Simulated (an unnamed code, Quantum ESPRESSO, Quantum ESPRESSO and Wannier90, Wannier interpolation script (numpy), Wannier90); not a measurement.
# 1T CrSeTe monolayer: intrinsic Hall effects

How large a transverse current does the Berry curvature of 1T CrSeTe monolayer drive, and how does it follow the filling?

Main program and level: Quantum ESPRESSO and Wannier90; PBE with U = 1.75 eV on Cr, plane waves, spinors with spin–orbit coupling; Wannier interpolation.

Report form: the programs' logs are mostly left out.

### 1. Set-up

The cell holds 3 atoms: 1 Cr, 1 Se and 1 Te. Its edges and angles: a = 3.677 Å, b = 3.677 Å, c = 16.080 Å, α = 90.0°, β = 90.0°, γ = 120.0°. own sheet built from covalent radii, 13 A of vacuum; start for a relaxation. Vacuum lies along c.

 

### 2. Coarse relaxation

The built sheet is only a guess, so atoms and in-plane cell are relaxed first, cheaply: no spin–orbit coupling and a coarse mesh. The height of the cell is held.

Contents of input.yaml:

```yaml
crystal:
  lattice:
    - [3.67696, 0.0, 0.0]
    - [-1.83848, 3.184341, 0.0]
    - [0.0, 0.0, 16.08]
  atoms:
    - { symbol: Cr, position: [0.0, 0.0, 0.50622993], spin: 3.0 }
    - { symbol: Se, position: [0.33333333, 0.66666667, 0.59275502] }
    - { symbol: Te, position: [0.66666667, 0.33333333, 0.40101504] }
magnetization:
  spin_polarized: true
kpoints:
  mp_grid: { grid: [5, 5, 1] }
scf:
  occupations: { method: fermi_dirac, width: 0.05 }
  max_iter: 100
  lower_state_search: "off"
hamiltonian:
  xc: pbe
  hubbard: { sites: [{ species: Cr, l: d, u_eff: 1.75 }] }
  pseudopotentials: { kind: paw, paw: { folder: soft_1 } }
relax:
  adjacent_minimum: "off"
  f_tol: 0.05
  max_steps: 40
  cell: { fix: [c, alpha, beta] }
```

Launch:

```sh
$ dft run input.yaml --threads 4 --pin off --max-ram 10240MiB --backend cpu --events-out ev --progress --plain --runs-dir out
```

Elapsed: 7.6 s, on 4 threads of Intel Xeon Platinum 8375C at 2.90GHz (Ice Lake), shared host; peak memory 0.62 GiB.

Relaxation path:

| step | energy less that of the first step (eV) | largest force component (eV/Å) | pressure (GPa) | volume (Å³) |
| --- | --- | --- | --- | --- |
| 1 | 0.0000 | 1.0117 | -0.08 | 188.28 |
| 2 | -0.0622 | 0.2680 | -0.60 | 183.11 |
| 3 | -0.0717 | 0.1646 | 0.16 | 181.44 |
| 4 | -0.0735 | 0.0046 | -0.02 | 181.85 |
| 5* | -0.0731 | 0.0045 | -0.01 | 181.85 |

Relaxation steps marked * repeat the geometry before them on a plane-wave basis chosen anew for their cell, so energy and pressure can jump there.

Forces are held to the 6 operations that the run works with; a distortion that breaks them can't arise in this run.

| cell as run | before | after | change |
| --- | --- | --- | --- |
| a (Å) | 3.677 | 3.614 | -1.7 % |
| b (Å) | 3.677 | 3.614 | -1.7 % |

The atoms that moved most (Å, along periodic axes as changes of fractional coordinates times the final cell, across vacuum about the mean position):

| atom | dx | dy | dz | length |
| --- | --- | --- | --- | --- |
| Te3 | 0.000 | 0.000 | -0.094 | 0.094 |
| Cr1 | 0.000 | 0.000 | 0.074 | 0.074 |
| Se2 | 0.000 | 0.000 | 0.021 | 0.021 |

The relaxed structure:

```cif
data_structure
_symmetry_space_group_name_H-M 'P 1'
_symmetry_Int_Tables_number 1
_cell_length_a 3.6137
_cell_length_b 3.6137
_cell_length_c 16.0800
_cell_angle_alpha 90.000
_cell_angle_beta 90.000
_cell_angle_gamma 120.000
_cell_volume 181.85
loop_
_atom_site_label
_atom_site_type_symbol
_atom_site_fract_x
_atom_site_fract_y
_atom_site_fract_z
_atom_site_occupancy
Cr1 Cr 0.00000 0.00000 0.51081 1
Se2 Se 0.33333 0.66667 0.59405 1
Te3 Te 0.66667 0.33333 0.39514 1
```

### 3. Relaxation

A finer mesh and a tighter force limit finish the relaxation; a new start also renews the basis for the changed cell.

input.yaml, the sections that differ from step 2:

```yaml
crystal:
  lattice:
    - [3.6136908291, 0.0, 0.0]
    - [-1.8068454146, 3.1295480595, 0.0]
    - [0.0, 0.0, 16.08]
  atoms:
    - { symbol: Cr, position: [0.0, 0.0, 0.5108139013], spin: 3.0 }
    - { symbol: Se, position: [0.3333333333, 0.6666666667, 0.5940453318] }
    - { symbol: Te, position: [0.6666666667, 0.3333333333, 0.395140757] }
kpoints:
  mp_grid: { grid: [8, 8, 1] }
relax:
  adjacent_minimum: "off"
  f_tol: 0.01
  max_steps: 60
  cell: { fix: [c, alpha, beta] }
# magnetization, scf, hamiltonian: as in step 2
```

Wall time 12 s (4 threads); peak memory 0.65 GiB.

Step by step:

| step | energy less that of the first step (eV) | largest force component (eV/Å) | pressure (GPa) | volume (Å³) |
| --- | --- | --- | --- | --- |
| 1 | 0.0000 | 0.1581 | 0.02 | 181.85 |
| 2 | -0.0128 | 0.0511 | -0.14 | 177.95 |
| 3 | -0.0139 | 0.0380 | -0.02 | 176.10 |
| 4 | -0.0140 | 0.0020 | 0.00 | 176.24 |
| 5* | -0.0136 | 0.0022 | 0.00 | 176.24 |

Relaxation steps marked * repeat the geometry before them on a plane-wave basis chosen anew for their cell, so energy and pressure can jump there.

Forces are held to the 6 operations that the run works with; a distortion that breaks them can't arise in this run.

| cell as run | before | after | change |
| --- | --- | --- | --- |
| a (Å) | 3.614 | 3.557 | -1.6 % |
| b (Å) | 3.614 | 3.557 | -1.6 % |

The atoms that moved most (Å, along periodic axes as changes of fractional coordinates times the final cell, across vacuum about the mean position):

| atom | dx | dy | dz | length |
| --- | --- | --- | --- | --- |
| Te3 | 0.000 | 0.000 | -0.068 | 0.068 |
| Se2 | 0.000 | 0.000 | 0.058 | 0.058 |
| Cr1 | 0.000 | 0.000 | 0.011 | 0.011 |

Final coordinates:

```xyz
3
Lattice="3.5574 0.0000 0.0000 -1.7787 3.0808 0.0000 0.0000 0.0000 16.0800" Properties=species:S:1:pos:R:3
Cr    0.0000    0.0000    8.2246
Se    0.0000    2.0539    9.6098
Te    1.7787    1.0269    6.2856
```

The net moment goes from 2.64 to 2.80 μB between the two meshes, so the state isn't converged in the mesh.

The relaxations use PAW potentials, the runs below norm-conserving ones.

### 4. SCF on spinors

Without spin–orbit coupling the anomalous Hall conductivity of a collinear magnet vanishes, so the run uses two-component states. It also sets the energy scale for the windows of the Wannier step. With the coupling on, the direction of the moments lowers the symmetry and decides which components may be finite.

Starting order: parallel moments, majority spin along (0.00, 0.00, 1.00).

Contents of scf.in:

```
&control
  calculation = 'scf', prefix = 'w', outdir = './tmp', pseudo_dir = './pseudo'
/
&system
  ibrav = 0, nat = 3, ntyp = 3
  ecutwfc = 80
  occupations = 'smearing', smearing = 'fd', degauss = 0.003675
  nbnd = 59
  noncolin = .true., lspinorb = .true.
  starting_magnetization(1) = 0.321, angle1(1) = 0.0000, angle2(1) = 0.0000
/
&electrons
  conv_thr = 1e-09, mixing_beta = 0.4, mixing_mode = 'plain', electron_maxstep = 100
/
CELL_PARAMETERS angstrom
 3.55744529 0.00000000 0.00000000
 -1.77872265 3.08083800 0.00000000
 0.00000000 0.00000000 16.08000000
ATOMIC_SPECIES
 Cr 1.0 Cr.upf
 Se 1.0 Se.upf
 Te 1.0 Te.upf
ATOMIC_POSITIONS crystal
 Cr -0.00000000 0.00000000 0.51147922
 Se 0.33333333 0.66666667 0.59762602
 Te 0.66666667 0.33333333 0.39089476
K_POINTS automatic
 7 7 1 0 0 0
HUBBARD ortho-atomic
 U Cr-3d 1.75
```

Launch:

```sh
$ OMP_NUM_THREADS=1 mpirun -n 4 pw.x -nk 4 -in scf.in > scf.out
```

Read from the output:

| Item | Value |
| --- | --- |
| Fermi energy | 0.7941 eV |
| magnetization | 0, 0, 2.84 μB |
| absolute magnetization | 3.91 μB |

Spin moment in the sphere by atom:

| atom | x (μB) | y (μB) | z (μB) | size |
| --- | --- | --- | --- | --- |
| Cr1 | 0.00 | 0.00 | 2.99 | 2.99 |
| Se2 | 0.00 | 0.00 | -0.23 | 0.23 |
| Te3 | 0.00 | 0.00 | -0.13 | 0.13 |

The run ends ferromagnetic, in the typed pattern.

### 5. Reference path

A path that lies mostly off the mesh serves as the test of the interpolation.

Contents of bands.in:

```
&control
  calculation = 'bands', prefix = 'w', outdir = './tmp', pseudo_dir = './pseudo', verbosity = 'low'
/
&system
  ibrav = 0, nat = 3, ntyp = 3
  ecutwfc = 80
  occupations = 'smearing', smearing = 'fd', degauss = 0.003675
  nbnd = 59
  noncolin = .true., lspinorb = .true.
  starting_magnetization(1) = 0.321, angle1(1) = 0.0000, angle2(1) = 0.0000
/
&electrons
  conv_thr = 1e-09, mixing_beta = 0.4, mixing_mode = 'plain', electron_maxstep = 100, diago_full_acc = .true.
/
CELL_PARAMETERS angstrom
 3.55744529 0.00000000 0.00000000
 -1.77872265 3.08083800 0.00000000
 0.00000000 0.00000000 16.08000000
ATOMIC_SPECIES
 Cr 1.0 Cr.upf
 Se 1.0 Se.upf
 Te 1.0 Te.upf
ATOMIC_POSITIONS crystal
 Cr -0.00000000 0.00000000 0.51147922
 Se 0.33333333 0.66666667 0.59762602
 Te 0.66666667 0.33333333 0.39089476
K_POINTS crystal_b
4
 0.00000000 0.00000000 0.00000000 10
 0.50000000 -0.00000000 0.00000000 10
 0.33333333 0.33333333 0.00000000 10
 0.00000000 0.00000000 0.00000000 10
HUBBARD ortho-atomic
 U Cr-3d 1.75
```

Launch:

```sh
$ OMP_NUM_THREADS=1 mpirun -n 4 pw.x -nk 4 -in bands.in > bands.out
```

### 6. Non-self-consistent run

This interface needs every point of a uniform mesh, without symmetry, and many empty states for the outer window.

Contents of nscf.in:

```
&control
  calculation = 'nscf', prefix = 'w', outdir = './tmp', pseudo_dir = './pseudo', verbosity = 'low'
/
&system
  ibrav = 0, nat = 3, ntyp = 3
  ecutwfc = 80
  occupations = 'smearing', smearing = 'fd', degauss = 0.003675
  nbnd = 122
  noncolin = .true., lspinorb = .true.
  starting_magnetization(1) = 0.321, angle1(1) = 0.0000, angle2(1) = 0.0000
  nosym = .true., noinv = .true.
/
&electrons
  conv_thr = 1e-09, mixing_beta = 0.4, mixing_mode = 'plain', electron_maxstep = 100, diago_full_acc = .true.
/
CELL_PARAMETERS angstrom
 3.55744529 0.00000000 0.00000000
 -1.77872265 3.08083800 0.00000000
 0.00000000 0.00000000 16.08000000
ATOMIC_SPECIES
 Cr 1.0 Cr.upf
 Se 1.0 Se.upf
 Te 1.0 Te.upf
ATOMIC_POSITIONS crystal
 Cr -0.00000000 0.00000000 0.51147922
 Se 0.33333333 0.66666667 0.59762602
 Te 0.66666667 0.33333333 0.39089476
K_POINTS crystal
25
 0.0000000000 0.0000000000 0.0000000000 0.04000000
 0.0000000000 0.2000000000 0.0000000000 0.04000000
 0.0000000000 0.4000000000 0.0000000000 0.04000000
 ... (the rest of the uniform mesh)
HUBBARD ortho-atomic
 U Cr-3d 1.75
```

Launch:

```sh
$ OMP_NUM_THREADS=1 mpirun -n 4 pw.x -nk 4 -in nscf.in > nscf.out
```

### 7. The interface to Wannier90

Overlaps between neighbouring points give spreads and the position operator; the spin matrices serve the spin current.

Contents of pw2wan.in:

```
&inputpp
  outdir = './tmp', prefix = 'w', seedname = 'w'
  write_mmn = .true., write_amn = .true., write_spn = .true., spn_formatted = .true.
/
```

Launch:

```sh
$ OMP_NUM_THREADS=1 mpirun -n 4 pw2wannier90.x -in pw2wan.in > pw2wannier90.out
```

### 8. Wannier90

The subspace is chosen for smoothness across the zone with the frozen states kept; with no localisation steps the functions are the projections of the trial orbitals on that subspace.

Contents of w.win:

```
num_wann = 28
num_bands = 94
exclude_bands = 1-28
dis_win_max = 20.81
dis_froz_max = 3.79
dis_num_iter = 40
dis_conv_tol = 1e-7
dis_mix_ratio = 0.8
num_iter = 0
conv_tol = 1e-6
conv_window = 4
num_print_cycles = 50
guiding_centres = true
spinors = true
spn_formatted = true
write_u_matrices = true
begin projections
f=-0.000000,0.000000,0.511479:s;d
f=0.333333,0.666667,0.597626:s;p
f=0.666667,0.333333,0.390895:s;p
end projections
begin unit_cell_cart
ang
 3.55744529 0.00000000 0.00000000
 -1.77872265 3.08083800 0.00000000
 0.00000000 0.00000000 16.08000000
end unit_cell_cart
begin atoms_frac
Cr -0.00000000 0.00000000 0.51147922
Se 0.33333333 0.66666667 0.59762602
Te 0.66666667 0.33333333 0.39089476
end atoms_frac
mp_grid = 5 5 1
begin kpoints
 0.0000000000 0.0000000000 0.0000000000
 0.0000000000 0.2000000000 0.0000000000
 0.0000000000 0.4000000000 0.0000000000
 ... (the rest of the uniform mesh)
end kpoints
```

Launch:

```sh
$ OMP_NUM_THREADS=1 mpirun -n 4 wannier90.x w > wannier90.out
```

Wannier90's subspace iteration was stopped at its cap, which is common practice; the check of the interpolation is the first test of the model.

Read from the output:

```yaml
gauge_invariant_spread: 30.45 Å²
diagonal_spread: 0.06997 Å²
off_diagonal_spread: 13.76 Å²
total_spread: 44.28 Å²
```

### 9. Check of the interpolation

Before any sum the model is held against the path.

Contents of w.win:

```
(the same file with)
geninterp = true
```

Launch:

```sh
$ OMP_NUM_THREADS=1 postw90.x w > geninterp.out
```

Wannier model against the run's bands. Electronic bands along the path, in eV, zero at the Fermi level; # counts the bands kept:

| point | #11 | #12 | #13 | #14 | #15 | #16 | #17 | #18 |
| --- | --- | --- | --- | --- | --- | --- | --- | --- |
| Γ | -0.49 | 1.36 | 1.40 | 1.89 | 1.99 | 2.78 | 2.78 | 2.81 |
| halfway | -1.03 | -0.79 | -0.34 | 0.48 | 0.82 | 1.40 | 2.48 | 2.52 |
| M | -1.33 | -1.24 | -0.90 | -0.21 | -0.14 | 1.85 | 2.12 | 2.27 |
| halfway | -1.55 | -1.37 | -1.18 | -0.99 | -0.53 | 1.31 | 1.96 | 2.58 |
| K | -1.50 | -1.46 | -1.33 | -0.83 | -0.80 | 1.18 | 1.92 | 2.89 |
| halfway | -0.99 | -0.92 | -0.60 | -0.36 | 0.38 | 1.54 | 1.90 | 2.59 |
| Γ | -0.49 | 1.36 | 1.40 | 1.89 | 1.99 | 2.78 | 2.78 | 2.81 |

The same for DFT:

| point | #11 | #12 | #13 | #14 | #15 | #16 | #17 | #18 |
| --- | --- | --- | --- | --- | --- | --- | --- | --- |
| Γ | -0.49 | 1.36 | 1.40 | 1.89 | 1.99 | 2.78 | 2.78 | 2.81 |
| M | -1.33 | -1.24 | -0.91 | -0.25 | -0.18 | 1.86 | 2.11 | 2.28 |
| K | -1.51 | -1.49 | -1.32 | -0.81 | -0.81 | 1.11 | 1.90 | 2.82 |
| Γ | -0.49 | 1.36 | 1.40 | 1.89 | 1.99 | 2.78 | 2.78 | 2.81 |

Numbers from this step:

```
miss along the path near the Fermi energy, r.m.s.  : 0.0171 eV
miss along the path near the Fermi energy, largest : 0.0611 eV
```

### 10. Hall conductivity by postw90

postw90 sums the same curvature point by point at zero temperature, here on a coarse mesh as a check of size and sign.

Contents of w.win:

```
(the same file with)
berry = true
berry_task = ahc
berry_kmesh = 50 50 1
berry_curv_adpt_kmesh = 5
berry_curv_adpt_kmesh_thresh = 200
fermi_energy_min = -0.2059
fermi_energy_max = 1.7941
fermi_energy_step = 0.1
```

Launch:

```sh
$ OMP_NUM_THREADS=1 mpirun -n 4 postw90.x w > ahc.out
```

T = 0 K, mesh [50, 50, 1]. Table of anomalous Hall conductivity, xy by shift of the Fermi energy, zero at the Fermi energy typed for the model:

| shift of the Fermi energy (eV) | anomalous Hall conductivity, xy (e²/h) |
| --- | --- |
| -1.000 | -0.838 |
| -0.900 | -0.252 |
| -0.800 | -0.392 |
| -0.700 | 0.419 |
| -0.600 | 0.445 |
| -0.500 | 0.34 |
| -0.400 | 0.236 |
| -0.300 | 0.139 |
| -0.200 | 0.14 |
| -0.100 | 0.203 |
| 0.000 | 0.193 |
| 0.100 | 0.198 |
| 0.200 | 0.2 |
| 0.300 | 0.186 |
| 0.400 | 0.242 |
| 0.500 | 0.214 |
| 0.600 | 0.27 |
| 0.700 | 0.283 |
| 0.800 | 0.329 |
| 0.900 | 0.377 |
| 1.000 | 0.339 |

The scan is centred on the Fermi energy typed for the model. At zero temperature and on this coarse mesh it is a rough check: at zero shift it gives 0.193 against 0.193 from the script's dense sum, whose Fermi energy is moved by +56 meV.

(Continued in part 2 of 2.)

[Logs and program files are shortened in this print: banners, set-up blocks, solver, clock and traceback lines can be left out without a mark of their own.]

[Logs are printed without paths, hosts, clocks, repeated set-up lines and the standing remarks that a program may print on its own settings, such as how far it seeks lower states.]

[Hosts, paths, dates, database ids (printed as entryN), source tags and the programs' standing remarks are cut or masked in the printed files.]

[Where a cell is said to come from a database of computed structures, the database is the Materials Project.]

[Lattice constants of own cells that a recipe calls measured were typed without a cited source.]

[This study's Quantum ESPRESSO runs used version 7.5.]
